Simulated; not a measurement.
# AlGaP2: gaps of superlattices, part 2 of 4

Aim: follow the gap through superlattices (AlGaP2).

LDA, HSE06 and G0W0, plane waves, PAW. Known limits of the many-body steps: not at the basis limit; no spin-orbit coupling; coarse k mesh.

So far. Step 4 (AlGaP2, (GaP)1(AlP)1 along [001]: HSE06): The gap stands +0.82 eV against LDA. Step 5 (AlGaP2, (GaP)1(AlP)1 along [001]: LDA+SOC): The gap stands −0.03 eV against LDA.

The structure was built from a prototype and need not be the compound's stable phase.

## (6) AlGaP2, (GaP)2(AlP)2 along [001]: LDA

This step: DFT, LDA, plane waves, PAW.

input.yaml reads:

```yaml
crystal:
  lattice:
    - [3.830688335, 0.0, 0.0]
    - [0.0, 3.8306877183, 0.0]
    - [0.0, 0.0, 10.8117219548]
  atoms:
    - { symbol: Ga, position: [0.0, 0.0, 0.063424215] }
    - { symbol: P, position: [0.5, 0.0, 0.1874828193] }
    - { symbol: Ga, position: [0.5, 0.5, 0.3115414395] }
    - { symbol: P, position: [0.0, 0.5, 0.4360864885] }
    - { symbol: Al, position: [0.0, 0.0, 0.5615949064] }
    - { symbol: P, position: [0.5, 0.0, 0.6874827662] }
    - { symbol: Al, position: [0.5, 0.5, 0.813370676] }
    - { symbol: P, position: [0.0, 0.5, 0.9388790931] }
kpoints:
  mp_grid: { grid: [6, 6, 2] }
  band_path:
    path:
      - [[0.0, 0.0, 0.0], [0.0, 0.5, 0.0], [0.5, 0.5, 0.0], [0.0, 0.0, 0.0], [0.0, 0.0, 0.5], [0.0, 0.5, 0.5], [0.5, 0.5, 0.5], [0.0, 0.0, 0.5]]
      - [[0.0, 0.5, 0.0], [0.0, 0.5, 0.5]]
      - [[0.5, 0.5, 0.0], [0.5, 0.5, 0.5]]
    npoints: 10
hamiltonian:
  xc: lda
scf:
  occupations: { method: fermi_dirac, width: 0.02 }
  n_extra_bands: 6
output:
  eigenvalues: true
  write_density: true
  write_potential: true
  elf: true
  volumetric_format: npy
```

On the command line:

```
dft run input.yaml --threads 3 --pin off --max-ram 92160MiB --backend cuda --events-out ev --progress --plain --runs-dir out --devices 1 --max-vram 13GiB  # rebuilt from the run's record
```

Numbers of over 12 decimals in the logs are rounded to 6 here.

Log:

```text
[...]
GPUs: using 1 of 1 available (devices: 1).
[...]
GPU FFT provider: cuFFT
GPU libraries: cuBLAS 13.8.2, cuFFT 12.4.0, cuSOLVER 12.3.4
Crystal: 8 atoms, lattice volume = 158.653 Å³
Basis set: ecut = 420 eV, 3061 PW (Γ)
Bands: 32, of which v1, the nominal top of the filled ones, is band 26 counted from 1 (25 counted from 0)
Symmetry: 8 space group operations
[...]
k-points: 20 of 72
[...]
--- Band table (eV; the first three rows and the last of 20) ---
  k-point 0: bands = [... 22 lower, 4.5674, 6.1168, 6.1192, 6.1192, 7.5125, 8.0010, 8.2502, 8.5601, ... 2 higher]
  k-point 1: bands = [... 22 lower, 5.3793, 5.3793, 5.6689, 5.6689, 7.6043, 7.9216, 8.5189, 8.5859, ... 2 higher]
  k-point 2: bands = [... 22 lower, 4.6924, 4.7345, 5.5241, 6.0337, 7.9480, 8.9409, 9.0405, 9.5730, ... 2 higher]
  k-point 19: bands = [... 22 lower, 3.1409, 3.1702, 3.2334, 3.2896, 8.3494, 8.6357, 8.7247, 9.0159, ... 2 higher]
[key lines of the parts left out:]
SCF converged after 7 iterations
Free energy (F): -11347.583572 eV
Fermi energy:    6.812923 eV
```

It took 7.8 s on 1 × NVIDIA H100 80GB HBM3 (shared by 6 runs) with 3 threads of AMD EPYC 7R13 (Zen 3), shared host; peak memory 0.94 GiB.

This step gave:

```
gap                  : 1.374 eV
valence top at       : Γ
conduction bottom at : M
least direct gap     : 1.393 eV
```

The gap is indirect, with the least direct gap 0.020 eV higher.

Electronic bands along the path, in eV, zero at the top of the highest nominally filled band:

```
    point  band 23  band 24  band 25  band 26  band 27  band 28  band 29  band 30
        Γ    -1.55     0.00     0.00     0.00     1.39     1.88     2.13     2.44
  halfway    -1.31    -1.29    -1.19    -0.22     2.11     2.89     3.02     3.73
        X    -0.98    -0.98    -0.97    -0.96     2.07     2.11     3.42     3.43
  halfway    -2.34    -2.33    -1.78    -1.78     2.78     2.79     3.30     3.43
        M    -2.48    -2.48    -2.47    -2.47     1.37     1.42     1.97     1.97
  halfway    -1.56    -1.55    -1.06    -1.05     2.34     3.30     3.38     3.89
        Γ    -1.55     0.00     0.00     0.00     1.39     1.88     2.13     2.44
  halfway    -1.10    -0.43    -0.16    -0.16     1.43     1.93     2.08     2.68
        Z    -0.74    -0.74    -0.45    -0.45     1.49     1.80     2.40     2.47
  halfway    -0.69    -0.62    -0.53    -0.48     2.26     2.42     2.58     3.00
        R    -1.07    -1.03    -1.02    -1.01     2.71     2.78     3.31     3.34
  halfway    -1.89    -1.88    -1.83    -1.83     2.30     2.36     2.62     2.65
        A    -2.98    -2.95    -2.89    -2.83     2.23     2.52     2.61     2.90
  halfway    -2.19    -2.11    -1.15    -1.12     3.38     3.43     3.57     3.82
        Z    -0.74    -0.74    -0.45    -0.45     1.49     1.80     2.40     2.47
jump to X    -0.98    -0.98    -0.97    -0.96     2.07     2.11     3.42     3.43
  halfway    -1.08    -1.06    -0.99    -0.99     2.36     2.40     3.40     3.42
        R    -1.07    -1.03    -1.02    -1.01     2.71     2.78     3.31     3.34
jump to M    -2.48    -2.48    -2.47    -2.47     1.37     1.42     1.97     1.97
  halfway    -2.65    -2.65    -2.62    -2.61     1.68     1.74     2.28     2.28
        A    -2.98    -2.95    -2.89    -2.83     2.23     2.52     2.61     2.90
```

The structure is tetragonal, space group P-4m2 (No. 115). Conventional cell: a = 3.831 Å, b = 3.831 Å, c = 10.812 Å, α = 90.00°, β = 90.00°, γ = 90.00°. Nearest to Ga lie 4 P at 2.34 Å. P has 4 Ga at 2.34 Å nearest. Nearest to P lie 2 Ga at 2.34 Å and 2 Al at 2.35 Å. Nearest to Al lie 4 P at 2.35 Å. P has 4 Al at 2.35 Å nearest. It derives from GaP. Farther neighbours are not listed.

The structure was relaxed with LDA.

## (7) AlGaP2, (GaP)2(AlP)2 along [001]: G0W0

This step: G0W0 on LDA, plane waves, PAW.

input.yaml, the sections that differ from step 6:

```yaml
kpoints:
  mp_grid: { grid: [4, 4, 2] }
scf:
  occupations: { method: fixed }
gw:
  n_empty_bands: 473
  ecut_chi: 120.0
  qp_bands: [v2, c2]
  qp_kpoints: band_edges
  screening: { model: contour_deformation }
# crystal, hamiltonian: as in step 6
# output: removed
```

Log:

```text
GPUs: using 1 of 1 available (devices: 1).
[...]
GPU FFT provider: cuFFT
GPU libraries: cuBLAS 13.8.2, cuFFT 12.4.0, cuSOLVER 12.3.4
Crystal: 8 atoms, lattice volume = 158.653 Å³
Basis set: ecut = 420 eV, 3061 PW (Γ)
Bands: 34, of which v1, the nominal top of the filled ones, is band 26 counted from 1 (25 counted from 0)
Symmetry: 8 space group operations
[...]
k-points: 12 of 32
[...]
1    28      7.9235    -6.9200    -3.9104   -11.1555  0.7882     8.2496     8.2485  root
[...]
11    25      3.2399   -15.2510     2.1877   -12.5819  0.7367     2.7539     2.7587  root
    11    26      3.2948   -15.1486     2.2147   -12.4032  0.7360     2.7584     2.7642  root
    11    27      8.3523    -6.0596    -3.9570   -10.2911  0.7821     8.6276     8.6267  root
    11    28      8.6394    -6.2537    -4.0276   -10.5601  0.7809     8.9191     8.9181  root
[key lines of the parts left out:]
SCF converged after 7 iterations
Free energy (F): -11347.425092 eV
Fermi energy:    6.134402 eV
```

Run time: 28 s. Hardware: 1 × NVIDIA H100 80GB HBM3 (shared by 6 runs) with 3 threads; peak memory 1.9 GiB.

Numbers from this step:

```yaml
bands_summed: 499
rpa_eps_infinity_on_this_mesh_eigenvalues: 9.963, 11.90, 11.90
plane_waves_in_the_screening_matrix: 479
g0w0_gap_on_the_mesh: 2.042 eV
k_of_the_valence_top: 0, 0, 0
k_of_the_conduction_bottom: -0.5, -0.5, 0
starting_gap_on_the_mesh: 1.361 eV
least_direct_g0w0_gap_on_the_computed_points: 2.076 eV
```

The gap on the mesh goes from 1.36 eV to 2.04 eV, a correction of +0.68 eV. Between the two edge states, bare exchange in place of the xc potential would open the gap by 5.79 eV, and correlation takes back 5.10 eV.

## (8) AlGaP2, (GaP)2(AlP)2 along [001]: HSE06

This step: DFT, HSE06, plane waves, PAW.

Changes to input.yaml since step 7:

```diff
@@ -16,11 +16,17 @@
   mp_grid: { grid: [4, 4, 2] }
+  band_path:
+    path:
+      - [0.0, 0.0, 0.0]
+      - [0.0, 0.5, 0.0]
+      - [0.5, 0.5, 0.0]
+      - [0.0, 0.0, 0.5]
+      - [0.0, 0.5, 0.5]
+      - [0.5, 0.5, 0.5]
+    npoints: 1
 hamiltonian:
-  xc: lda
+  xc: hse06
 scf:
   occupations: { method: fixed }
-gw:
-  n_empty_bands: 473
-  ecut_chi: 120.0
-  qp_bands: [v2, c2]
-  qp_kpoints: band_edges
-  screening: { model: contour_deformation }
+  n_extra_bands: 6
+output:
+  eigenvalues: true
```

Log:

```text
[...]
GPUs: using 1 of 1 available (devices: 1).
[...]
GPU FFT provider: cuFFT
GPU libraries: cuBLAS 13.8.2, cuFFT 12.4.0, cuSOLVER 12.3.4
Crystal: 8 atoms, lattice volume = 158.653 Å³
Basis set: ecut = 420 eV, 3061 PW (Γ)
Bands: 32, of which v1, the nominal top of the filled ones, is band 26 counted from 1 (25 counted from 0)
Symmetry: 8 space group operations
[...]
k-points: 12 of 32
[...]
E sigma→0 (E₀):  -11671.914125 eV
Fermi energy:    5.892074 eV
[...]
--- Band table (eV; the first three rows and the last of 12) ---
  k-point 0: bands = [... 22 lower, 4.2037, 5.8744, 5.8744, 5.8921, 8.0859, 8.6798, 9.0251, 9.2363, ... 2 higher]
  k-point 1: bands = [... 22 lower, 5.0891, 5.0891, 5.4048, 5.4048, 8.2120, 8.5364, 9.2134, 9.2825, ... 2 higher]
  k-point 2: bands = [... 22 lower, 4.4654, 4.4825, 4.6508, 5.6419, 8.8832, 9.8059, 9.8964, 10.7051, ... 2 higher]
  k-point 11: bands = [... 22 lower, 2.6714, 2.7271, 2.7925, 2.8353, 8.9456, 9.2398, 9.3350, 9.6360, ... 2 higher]
[key lines of the parts left out:]
Free energy (F): -11671.914125 eV
```

Run time: 20 s. Hardware: 1 × NVIDIA H100 80GB HBM3 (shared by 6 runs) with 3 threads; peak memory 1.5 GiB.

This step gave:

```yaml
gap: 2.164 eV
valence_top_at: Γ
conduction_bottom_at: M
least_direct_gap: 2.194 eV
```

The gap stands +0.79 eV against LDA.

## (9) AlGaP2, (GaP)2(AlP)2 along [001]: LDA+SOC

This step: DFT, LDA with spin-orbit coupling, plane waves, PAW.

Changes to input.yaml since step 8:

```diff
@@ -15,3 +15,3 @@
 kpoints:
-  mp_grid: { grid: [4, 4, 2] }
+  mp_grid: { grid: [6, 6, 2] }
   band_path:
@@ -26,6 +26,9 @@
 hamiltonian:
-  xc: hse06
+  xc: lda
 scf:
   occupations: { method: fixed }
-  n_extra_bands: 6
+  n_extra_bands: 12
+magnetization:
+  noncollinear: true
+  spin_orbit: true
 output:
```

Log:

```text
[...]
GPUs: using 1 of 1 available (devices: 1).
[...]
GPU FFT provider: cuFFT
GPU libraries: cuBLAS 13.8.2, cuFFT 12.4.0, cuSOLVER 12.3.4
Crystal: 8 atoms, lattice volume = 158.653 Å³
Basis set: ecut = 420 eV, 3061 PW (Γ)
Bands: 64, of which v1, the nominal top of the filled ones, is band 52 counted from 1 (51 counted from 0)
[...]
k-point 0: bands = [... 48 lower, 6.1432, 6.1432, 6.1442, 6.1442, 7.5124, 7.5124, 8.0012, 8.0012, ... 8 higher]
  k-point 1: bands = [... 48 lower, 5.6502, 5.6502, 5.6885, 5.6885, 7.6042, 7.6042, 7.9214, 7.9214, ... 8 higher]
  k-point 2: bands = [... 48 lower, 5.5173, 5.5283, 6.0336, 6.0357, 7.9473, 7.9486, 8.9397, 8.9411, ... 8 higher]
  k-point 19: bands = [... 48 lower, 3.2333, 3.2333, 3.2901, 3.2901, 8.3485, 8.3485, 8.6355, 8.6355, ... 8 higher]
[key lines of the parts left out:]
SCF converged after 9 iterations
Magnetization: |M| = 0.0000 μB,  M = (+0.0000, +0.0000, +0.0000) μB
Free energy (F): -11347.745932 eV
Fermi energy:    6.144212 eV
```

Run time: 5.3 s. Hardware: 1 × NVIDIA H100 80GB HBM3 (shared by 6 runs) with 3 threads; peak memory 0.99 GiB.

Numbers from this step:

* gap: 1.348 eV
* valence top at: Γ
* conduction bottom at: M
* least direct gap: 1.368 eV

The gap stands −0.03 eV against LDA.

## (10) AlGaP2, (GaP)3(AlP)3 along [001]: LDA

This step: DFT, LDA, plane waves, PAW.

input.yaml reads:

```yaml
crystal:
  lattice:
    - [3.8303724008, 0.0, 0.0]
    - [0.0, 3.8303724008, 0.0]
    - [0.0, 0.0, 16.2185947148]
  atoms:
    - { symbol: Ga, position: [0.0, 0.0, 0.042932529] }
    - { symbol: P, position: [0.5, 0.0, 0.1256594997] }
    - { symbol: Ga, position: [0.5, 0.5, 0.2083142228] }
    - { symbol: P, position: [0.0, 0.5, 0.2909689459] }
    - { symbol: Ga, position: [0.0, 0.0, 0.3736959166] }
    - { symbol: P, position: [0.5, 0.0, 0.4567228948] }
    - { symbol: Al, position: [0.5, 0.5, 0.5403833102] }
    - { symbol: P, position: [0.0, 0.5, 0.6243133087] }
    - { symbol: Al, position: [0.0, 0.0, 0.7083142228] }
    - { symbol: P, position: [0.5, 0.0, 0.7923151369] }
    - { symbol: Al, position: [0.5, 0.5, 0.8762451354] }
    - { symbol: P, position: [0.0, 0.5, 0.9599055508] }
kpoints:
  mp_grid: { grid: [6, 6, 2] }
  band_path:
    path:
      - [[0.0, 0.0, 0.0], [0.0, 0.5, 0.0], [0.5, 0.5, 0.0], [0.0, 0.0, 0.0], [0.0, 0.0, 0.5], [0.0, 0.5, 0.5], [0.5, 0.5, 0.5], [0.0, 0.0, 0.5]]
      - [[0.0, 0.5, 0.0], [0.0, 0.5, 0.5]]
      - [[0.5, 0.5, 0.0], [0.5, 0.5, 0.5]]
    npoints: 10
hamiltonian:
  xc: lda
scf:
  occupations: { method: fermi_dirac, width: 0.02 }
  n_extra_bands: 8
output:
  eigenvalues: true
  write_density: true
  write_potential: true
  elf: true
  volumetric_format: npy
```

Log:

```text
[...]
GPUs: using 1 of 1 available (devices: 1).
[...]
GPU FFT provider: cuFFT
GPU libraries: cuBLAS 13.8.2, cuFFT 12.4.0, cuSOLVER 12.3.4
Crystal: 12 atoms, lattice volume = 237.955 Å³
Basis set: ecut = 420 eV, 4647 PW (Γ)
Bands: 47, of which v1, the nominal top of the filled ones, is band 39 counted from 1 (38 counted from 0)
Symmetry: 8 space group operations
[...]
k-points: 20 of 72
[...]
--- Band table (eV; the first three rows and the last of 20) ---
  k-point 0: bands = [... 35 lower, 5.2025, 6.1315, 6.1410, 6.1410, 7.4815, 7.8402, 7.9693, 8.1522, ... 4 higher]
  k-point 1: bands = [... 35 lower, 5.6723, 5.6723, 5.9711, 5.9711, 7.4652, 7.7826, 8.1912, 8.2433, ... 4 higher]
  k-point 2: bands = [... 35 lower, 5.3086, 5.4299, 5.6155, 6.0540, 7.9391, 8.5193, 8.5281, 9.0115, ... 4 higher]
  k-point 19: bands = [... 35 lower, 3.3749, 3.4233, 3.4406, 3.4406, 7.8906, 7.8906, 8.2601, 8.2601, ... 4 higher]
[key lines of the parts left out:]
SCF converged after 8 iterations
Free energy (F): -17021.384496 eV
Fermi energy:    6.807333 eV
```

Elapsed: 8.3 s, on 1 × NVIDIA H100 80GB HBM3 (shared by 6 runs) with 3 threads; peak memory 1 GiB; 11 s of CPU time.

This step gave:

```yaml
gap: 1.324 eV
valence_top_at: Γ
conduction_bottom_at: Z
least_direct_gap: 1.341 eV
```

The gap is indirect, with the least direct gap 0.016 eV higher.

Electronic bands along the path, in eV, zero at the top of the highest nominally filled band:

```
    point  band 36  band 37  band 38  band 39  band 40  band 41  band 42  band 43
        Γ    -0.94    -0.01     0.00     0.00     1.34     1.70     1.83     2.01
  halfway    -0.83    -0.68    -0.67    -0.22     2.10     2.47     2.56     2.68
        X    -1.05    -1.04    -1.01    -1.01     2.31     2.53     2.62     2.97
  halfway    -1.82    -1.82    -1.79    -1.79     2.51     2.65     2.71     2.79
        M    -2.51    -2.50    -2.50    -2.48     1.36     1.36     1.80     2.12
  halfway    -1.57    -1.57    -1.03    -1.01     2.35     3.28     3.36     3.63
        Γ    -0.94    -0.01     0.00     0.00     1.34     1.70     1.83     2.01
  halfway    -0.65    -0.21    -0.07    -0.07     1.33     1.67     1.88     2.14
        Z    -0.47    -0.47    -0.17    -0.17     1.32     1.64     2.05     2.10
  halfway    -0.81    -0.71    -0.52    -0.31     2.19     2.31     2.59     2.80
        R    -1.00    -1.00    -0.99    -0.97     1.92     2.23     3.04     3.25
  halfway    -2.03    -2.02    -1.80    -1.80     2.25     2.38     2.48     2.62
        A    -2.77    -2.72    -2.70    -2.70     1.75     1.75     2.12     2.12
  halfway    -1.37    -1.32    -1.09    -1.06     2.83     2.94     3.27     3.41
        Z    -0.47    -0.47    -0.17    -0.17     1.32     1.64     2.05     2.10
jump to X    -1.05    -1.04    -1.01    -1.01     2.31     2.53     2.62     2.97
  halfway    -1.05    -1.05    -1.01    -1.00     2.07     2.36     2.88     3.14
        R    -1.00    -1.00    -0.99    -0.97     1.92     2.23     3.04     3.25
jump to M    -2.51    -2.50    -2.50    -2.48     1.36     1.36     1.80     2.12
  halfway    -2.60    -2.56    -2.56    -2.55     1.50     1.50     1.96     2.26
        A    -2.77    -2.72    -2.70    -2.70     1.75     1.75     2.12     2.12
```

The cell holds 12 atoms: 3 Ga, 6 P and 3 Al. Cell: a = 3.830 Å, b = 3.830 Å, c = 16.219 Å, α = 90.0°, β = 90.0°, γ = 90.0°. It derives from GaP. Regions: GaP, 6 atoms (3 Ga and 3 P); AlP, 6 atoms (3 Al and 3 P). The structure's axis is c.

The structure was relaxed with LDA.

## (11) AlGaP2, (GaP)3(AlP)3 along [001]: G0W0

This step: G0W0 on LDA, plane waves, PAW.

input.yaml, the sections that differ from step 10:

```yaml
kpoints:
  mp_grid: { grid: [4, 4, 2] }
scf:
  occupations: { method: fixed }
gw:
  n_empty_bands: 710
  ecut_chi: 120.0
  qp_bands: [v4, c4]
  qp_kpoints: band_edges
  screening: { model: contour_deformation }
# crystal, hamiltonian: as in step 10
# output: removed
```

Log:

```text
GPUs: using 1 of 1 available (devices: 1).
[...]
GPU FFT provider: cuFFT
GPU libraries: cuBLAS 13.8.2, cuFFT 12.4.0, cuSOLVER 12.3.4
Crystal: 12 atoms, lattice volume = 237.955 Å³
Basis set: ecut = 420 eV, 4647 PW (Γ)
Bands: 51, of which v1, the nominal top of the filled ones, is band 39 counted from 1 (38 counted from 0)
Symmetry: 8 space group operations
[...]
k-points: 12 of 32
[...]
0    43      8.1533    -6.8761    -3.9942   -11.2739  0.7844     8.5587     8.5569  root
[...]
11    40      7.8915    -6.0017    -3.8127   -10.0822  0.7865     8.1600     8.1592  root
    11    41      7.8915    -6.0017    -3.8127   -10.0822  0.7865     8.1600     8.1592  root
    11    42      8.2650    -6.9745    -3.8450   -11.0848  0.7890     8.5310     8.5303  root
    11    43      8.2650    -6.9745    -3.8450   -11.0848  0.7890     8.5310     8.5303  root
[key lines of the parts left out:]
SCF converged after 8 iterations
Free energy (F): -17021.157969 eV
Fermi energy:    6.155881 eV
```

The job ended after 56 s (1 × NVIDIA H100 80GB HBM3 (shared by 6 runs) with 3 threads; peak memory 2.9 GiB).

Numbers from this step:

* bands summed: 749
* RPA ε∞ on this mesh (eigenvalues): 9.138, 11.56, 11.56
* plane waves in the screening matrix: 713
* G0W0 gap on the mesh: 2.009 eV
* k of the valence top: 0, 0, 0
* k of the conduction bottom: 0, 0, 0
* starting gap on the mesh: 1.309 eV
* least direct G0W0 gap on the computed points: 2.009 eV

The gap on the mesh goes from 1.31 eV to 2.01 eV, a correction of +0.70 eV, though a band edge has moved to another state.

## (12) AlGaP2, (GaP)3(AlP)3 along [001]: HSE06

This step: DFT, HSE06, plane waves, PAW.

Changes to input.yaml since step 11:

```diff
@@ -20,11 +20,17 @@
   mp_grid: { grid: [4, 4, 2] }
+  band_path:
+    path:
+      - [0.0, 0.0, 0.0]
+      - [0.0, 0.5, 0.0]
+      - [0.5, 0.5, 0.0]
+      - [0.0, 0.0, 0.5]
+      - [0.0, 0.5, 0.5]
+      - [0.5, 0.5, 0.5]
+    npoints: 1
 hamiltonian:
-  xc: lda
+  xc: hse06
 scf:
   occupations: { method: fixed }
-gw:
-  n_empty_bands: 710
-  ecut_chi: 120.0
-  qp_bands: [v4, c4]
-  qp_kpoints: band_edges
-  screening: { model: contour_deformation }
+  n_extra_bands: 8
+output:
+  eigenvalues: true
```

Log:

```text
[...]
GPUs: using 1 of 1 available (devices: 1).
[...]
GPU FFT provider: cuFFT
GPU libraries: cuBLAS 13.8.2, cuFFT 12.4.0, cuSOLVER 12.3.4
Crystal: 12 atoms, lattice volume = 237.955 Å³
Basis set: ecut = 420 eV, 4647 PW (Γ)
Bands: 47, of which v1, the nominal top of the filled ones, is band 39 counted from 1 (38 counted from 0)
Symmetry: 8 space group operations
[...]
k-points: 12 of 32
[...]
E sigma→0 (E₀):  -17507.883246 eV
Fermi energy:    5.910809 eV
[...]
--- Band table (eV; the first three rows and the last of 12) ---
  k-point 0: bands = [... 35 lower, 4.8993, 5.8989, 5.8989, 5.9108, 8.0524, 8.4954, 8.6064, 8.8200, ... 4 higher]
  k-point 1: bands = [... 35 lower, 5.4007, 5.4162, 5.7264, 5.7264, 8.0548, 8.3800, 8.8743, 8.9230, ... 4 higher]
  k-point 2: bands = [... 35 lower, 5.0092, 5.1918, 5.2162, 5.6628, 8.8848, 9.3728, 9.4925, 9.5490, ... 4 higher]
  k-point 11: bands = [... 35 lower, 2.9392, 2.9447, 2.9904, 2.9904, 8.4621, 8.4621, 8.8463, 8.8463, ... 4 higher]
[key lines of the parts left out:]
Free energy (F): -17507.883246 eV
```

The job ended after 39 s (1 × NVIDIA H100 80GB HBM3 (shared by 6 runs) with 3 threads; peak memory 1.7 GiB).

This step gave:

```
gap                  : 2.142 eV
valence top at       : Γ
conduction bottom at : Γ
least direct gap     : 2.142 eV
```

The gap stands +0.82 eV against LDA, and the conduction bottom moves to Γ.

(Continued in part 3 of 4.)

[Paths, hosts, dates, memory and timing lines, banners, echoed tables and standing remarks are left out of the program output.]

[Logs are printed without paths, hosts, clocks, repeated set-up lines and the standing remarks that a program may print on its own settings, such as how far it seeks lower states.]

[Runs of the session that timed out or met a known fault of the program may be left out.]

[Cells called generated may have been cut or substituted from an entry of the Crystallography Open Database or the Materials Project.]

[Hosts, paths, dates, database ids (printed as entryN), source tags and the programs' standing remarks are cut or masked in the printed files.]
